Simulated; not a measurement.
# V(100) / 3 layers Mo(100) / V(100): conductance against the span of the transmission's k-mesh, part 2 of 2

A convergence study of V(100) / 3 layers Mo(100) / V(100) over the span of the transmission's k-mesh.

unnamed code; plane-wave DFT, PBE, PAW files; ballistic transport by layer matching (Landauer), zero bias.

So far, junction conductance per cell (G₀): step 4 (rung 3) 1.33; step 5 (rung 4) 1.36. Also lead conductance per cell (G₀): step 4 2.43; step 5 2.50.

## (6) Rung 5

This rung of a ladder sets the span of the transmission's k-mesh to 100 Å.

input.yaml

```yaml
crystal:
  lattice:
    - [3.026, 0.0, 0.0]
    - [0.0, 3.026, 0.0]
    - [0.0, 0.0, 21.7485630105]
  atoms:
    - { symbol: V, position: [0.0, 0.0, 0.0347839073] }
    - { symbol: V, position: [0.5, 0.5, 0.1043517219] }
    - { symbol: V, position: [0.0, 0.0, 0.1739195366] }
    - { symbol: V, position: [0.5, 0.5, 0.2434873512] }
    - { symbol: V, position: [0.0, 0.0, 0.3130551658] }
    - { symbol: Mo, position: [0.5, 0.5, 0.3869647463] }
    - { symbol: Mo, position: [0.0, 0.0, 0.4652160927] }
    - { symbol: Mo, position: [0.5, 0.5, 0.543467439] }
    - { symbol: V, position: [0.0, 0.0, 0.6173770195] }
    - { symbol: V, position: [0.5, 0.5, 0.6869448342] }
    - { symbol: V, position: [0.0, 0.0, 0.7565126488] }
    - { symbol: V, position: [0.5, 0.5, 0.8260804634] }
    - { symbol: V, position: [0.0, 0.0, 0.8956482781] }
    - { symbol: V, position: [0.5, 0.5, 0.9652160927] }
kpoints:
  mp_grid: { grid: [10, 10, 2] }
hamiltonian:
  xc: pbe
scf:
  occupations: { method: fermi_dirac, width: 0.1 }
output:
  transmission:
    leads: [[0, 1]]
    kmesh: [34, 34]
    e_range: [-0.27, 0.27]
    de: 0.036
```

Launch:

```console
dft run input.yaml --threads 4 --pin off --max-ram 8192MiB --backend cpu --events-out ev --progress --plain --runs-dir out
```

Numbers of over 12 decimals in the logs are rounded to 6 here.

The program printed:

```text
[...]
Crystal: 14 atoms, lattice volume = 199.145 Å³
Basis set: ecut = 420 eV, 3841 PW (Γ)
Bands: 111, of which v1, the nominal top of the filled ones, is band 93 counted from 1 (92 counted from 0)
Symmetry: 16 space group operations
[...]
k-points: 42 of 200
[...]
--- Transmission ---
  basis      : 81 plane waves across, 30 finite elements along
  points     : 171, standing for a mesh of 34 x 34
[...]
filled         : 18.0 meV over the level at which it is neutral
    channels       : 2.438581e0 a spin
[...]
slowest decay  : 0.0271 /Å at (0.3235, 0.2941)
  junction   : crystal 0 to crystal 0, -0.70 to 19.54 Å
    transmission   : 1.353502e0 a spin
[...]
resistance     : 3.9124e-4 Ω µm² beyond half of each lead's own
[key lines of the parts left out:]
SCF converged after 8 iterations
Free energy (F): -46905.048883 eV
Fermi energy:    17.146470 eV
```

Run time: 2.9 min. Hardware: 4 threads of Arm Neoverse V1, shared host; peak memory 1.2 GiB.

This step gave:

```
ballistic conductance of the lead                                          : 2.10e15 S/m²
estimated errors of the lead's conductance                                 : 0, 1.8, 1.8 % (band edges, k-mesh, distance from neutral)
lead conductance per cell                                                  : 2.487 G₀
junction conductance per cell                                              : 1.364 G₀
estimated errors of the junction's conductance                             : 0.1, 0.4, 2.1, 0.3, 1 % (energy step, band edges, k-mesh, leads' steps, distance from neutral)
area resistance that the stack adds (contact term taken off, spin by spin) : 0.3912 fΩ m²
```

Per spin. Table of transmission, zone mean by energy, zero at the Fermi level:

```csv
energy (eV),"transmission, zone mean"
-0.270,1.33
-0.234,1.41
-0.198,1.43
-0.162,1.43
-0.126,1.42
-0.090,1.42
-0.054,1.40
-0.018,1.39
0.018,1.35
0.054,1.31
0.090,1.27
0.126,1.25
0.162,1.21
0.198,1.17
0.234,1.12
0.270,1.06
```

The conductance of the junction is 1.2e15 S/m², 0.30 % over the 1.2e15 S/m² of the last finished run, within the error estimates, leads' steps apart, of 6.5 and 2.1 %.

## (7) Rung 6

This rung of a ladder sets the span of the transmission's k-mesh to 150 Å.

input.yaml: that of step 6 with these lines changed.

```diff
@@ -29,3 +29,3 @@
     leads: [[0, 1]]
-    kmesh: [34, 34]
+    kmesh: [50, 50]
     e_range: [-0.27, 0.27]
```

The program printed:

```text
[...]
Crystal: 14 atoms, lattice volume = 199.145 Å³
Basis set: ecut = 420 eV, 3841 PW (Γ)
Bands: 111, of which v1, the nominal top of the filled ones, is band 93 counted from 1 (92 counted from 0)
Symmetry: 16 space group operations
[...]
k-points: 42 of 200
[...]
--- Transmission ---
  basis      : 81 plane waves across, 30 finite elements along
  points     : 351, standing for a mesh of 50 x 50
[...]
filled         : 18.0 meV over the level at which it is neutral
    channels       : 2.425200e0 a spin
[...]
slowest decay  : 0.0193 /Å at (0.4400, 0.2400)
  junction   : crystal 0 to crystal 0, -0.70 to 19.54 Å
    transmission   : 1.353935e0 a spin
[...]
resistance     : 3.9197e-4 Ω µm² beyond half of each lead's own
[key lines of the parts left out:]
SCF converged after 8 iterations
Free energy (F): -46905.048883 eV
Fermi energy:    17.146470 eV
```

Elapsed: 5.7 min, on 4 threads; peak memory 1.2 GiB.

This step gave:

```yaml
estimated_errors_of_the_lead_s_conductance: 0, 0.7, 1.9 % (band edges, k-mesh, distance from neutral)
lead_conductance_per_cell: 2.486 G₀
junction_conductance_per_cell: 1.362 G₀
estimated_errors_of_the_junction_s_conductance: 0.2, 0.4, 0.9, 0.3, 0.9 % (energy step, band edges, k-mesh, leads' steps, distance from neutral)
area_resistance_that_the_stack_adds_contact_term_taken_off_spin_by_spin: 0.3920 fΩ m²
```

Per spin. Table of transmission, zone mean by energy, zero at the Fermi level:

```csv
energy (eV),"transmission, zone mean"
-0.270,1.33
-0.234,1.41
-0.198,1.43
-0.162,1.43
-0.126,1.42
-0.090,1.41
-0.054,1.40
-0.018,1.38
0.018,1.35
0.054,1.33
0.090,1.28
0.126,1.25
0.162,1.21
0.198,1.16
0.234,1.11
0.270,1.06
```

The conductance of the junction is 1.2e15 S/m², 0.12 % under the 1.2e15 S/m² of the last finished run, within the error estimates, leads' steps apart, of 2.1 and 0.9 %.

## (8) All levels side by side

Times are for 4 threads of Arm Neoverse V1, shared host. The series side by side:

```csv
no.,rung (Å),conductance of the junction (S/m²),"area resistance that the stack adds (contact term taken off, spin by spin) (fΩ m²)",time,memory (GiB)
1,35,1.13e15,0.4017,41 s,1.2
2,60,1.15e15,0.3970,74 s,1.2
3,100,1.15e15,0.3912,2.9 min,1.2
4,150,1.15e15,0.3920,5.7 min,1.2
```

The runs together. Transmission, zone mean against energy, zero at the Fermi level:

```csv
energy (eV),35,60,100,150
-0.270,1.31,1.34,1.33,1.33
-0.234,1.45,1.41,1.41,1.41
-0.198,1.48,1.44,1.43,1.43
-0.162,1.44,1.41,1.43,1.43
-0.126,1.40,1.43,1.42,1.42
-0.090,1.38,1.42,1.42,1.41
-0.054,1.37,1.40,1.40,1.40
-0.018,1.35,1.38,1.39,1.38
0.018,1.32,1.34,1.35,1.35
0.054,1.29,1.32,1.31,1.33
0.090,1.26,1.25,1.27,1.28
0.126,1.24,1.25,1.25,1.25
0.162,1.22,1.23,1.21,1.21
0.198,1.18,1.18,1.17,1.16
0.234,1.13,1.14,1.12,1.11
0.270,1.10,1.07,1.06,1.06
```

## (9) Results

- conductance, span of the transmission's k-mesh 35: 1.125×10¹⁵ S/m²
- conductance, span of the transmission's k-mesh 60: 1.151×10¹⁵ S/m²
- conductance, span of the transmission's k-mesh 100: 1.154×10¹⁵ S/m²
- conductance, span of the transmission's k-mesh 150: 1.153×10¹⁵ S/m²

In words: Over the ladder the conductance spans 14 %. Distance from the last rung (150, 5.7 min): 10: 12 % in 20 s; 20: 0.17 % in 28 s; 35: 2.4 % in 41 s; 60: 0.17 % in 74 s; 100: 0.12 % in 2.9 min. From 60 on, every rung lies within 2 % of the last, at 22 % of its time. The area resistance, a difference of two terms and so more sensitive, spans 0.391 to 0.402 fΩ m² over the rungs at advised settings. The last rung is a reference, not a proven limit, and errors from the settings that all rungs share don't show in this ladder. Among the rungs at advised settings, the program's error estimates for the conductances, leads' steps apart, run from 0.9 to 19 %. Mo(100) is compressed by 3.8 % in plane to fit V(100), at its own atomic volume.

[Logs are printed without paths, hosts, clocks, repeated set-up lines and the standing remarks that a program may print on its own settings, such as how far it seeks lower states.]

[Hosts, paths, dates, database ids (printed as entryN), source tags and the programs' standing remarks are cut or masked in the printed files.]
